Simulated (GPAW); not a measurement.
# 1T-HgI2 monolayer: dipole along the normal against field, fitted and tested on a withheld row

System: 1T-HgI2 monolayer, 2 I and 1 Hg in the cell. Cell as run: a = 4.388, b = 4.388, c = 21.480 Å, angles 90.0, 90.0, 120.0°, 3 atoms. From the study “Screening of a field by 1T-HgI2 monolayer”.

Method: GPAW, PAW setups; layer in a repeated cell with vacuum, relaxation of atoms and in-plane cell; induced dipole against applied field (GPAW 26.7.0). Settings shared by all rows: cutoff 400 eV. The levels nearest the Fermi level on the mesh lie 1.56 eV apart, so the slab is gapped there: the smearing puts the Fermi level inside the gap, and from either face the ionisation energy is the work function plus 0.79 eV. Both are Kohn-Sham levels on the mesh, and semilocal gaps are too small, so the affinity tends to come out too large and the ionisation energy too small. The layer's cell and atoms come from the relaxation; spin-orbit coupling and temperature are left out.

Results; the value marked ? is withheld:

```tsv
field (V/Å)	dipole along the normal (e·Å)
-0.2	-0.1021
-0.1	?
-0.05	-0.0255
0	0.0006
0.05	0.0255
0.1	0.0511
0.2	0.1021
0.3	0.1533
```

Q: Fit the rows given and predict the dipole along the normal at field = -0.1 V/Å.

**Law.** In a weak field the induced dipole is proportional to the field, so the points should lie on a straight line whose intercept is the permanent dipole. In symbols, p = c0 + c1 F, with dipole along the normal in e·Å.

**Fit.** Least squares on 7 rows: the means are 0.0571429 for F and 0.0292857 for the value; the sums about the means are Sxx = 0.162143 and Sxy = 0.0827757. So c1 = Sxy/Sxx = 0.510511 and c0 = 0.0292857 − c1 × 0.0571429 = 1.1366e-4.

```tsv
field (V/Å)	computed	fit	computed − fit
-0.2	-0.1021	-0.10199	-0.00011
-0.05	-0.0255	-0.02541	-0.00009
0	0.0006	0.00011	0.00049
0.05	0.0255	0.02564	-0.00014
0.1	0.0511	0.05116	-0.00006
0.2	0.1021	0.10222	-0.00012
0.3	0.1533	0.15327	0.00003
```

The slope, 0.511 e Å²/V, is the response of the cell; times 14.40 eV Å it is a polarisability volume α of 7.35 Å³. Over the cell's area of 16.68 Å², 4πα/A = 5.54 Å, which in a slab model is d (1 − 1/ε).

**Prediction.** At field = -0.1 V/Å the law predicts -0.05094 e·Å. The computed value is -0.0511 e·Å, 0.00016 below the prediction (0.3 % of it). The row lies between fitted rows, so this is an interpolation. The miss is smaller than the rms residual of the fit, 0.00021.

Wall times in the study that this comes from, which may hold more runs than are used here (GPAW, whole script, PBE, HgI2, 3 atoms, k-mesh 9×9, cutoff 400 eV): 8 runs, 44 s to 3.3 min each, on 1 thread of AMD EPYC 7R13 (Zen 3), shared host.

[Logs are printed without paths, hosts, clocks, repeated set-up lines and the standing remarks that a program may print on its own settings, such as how far it seeks lower states.]

[Hosts, paths, dates, database ids (printed as entryN), source tags and the programs' standing remarks are cut or masked in the printed files.]
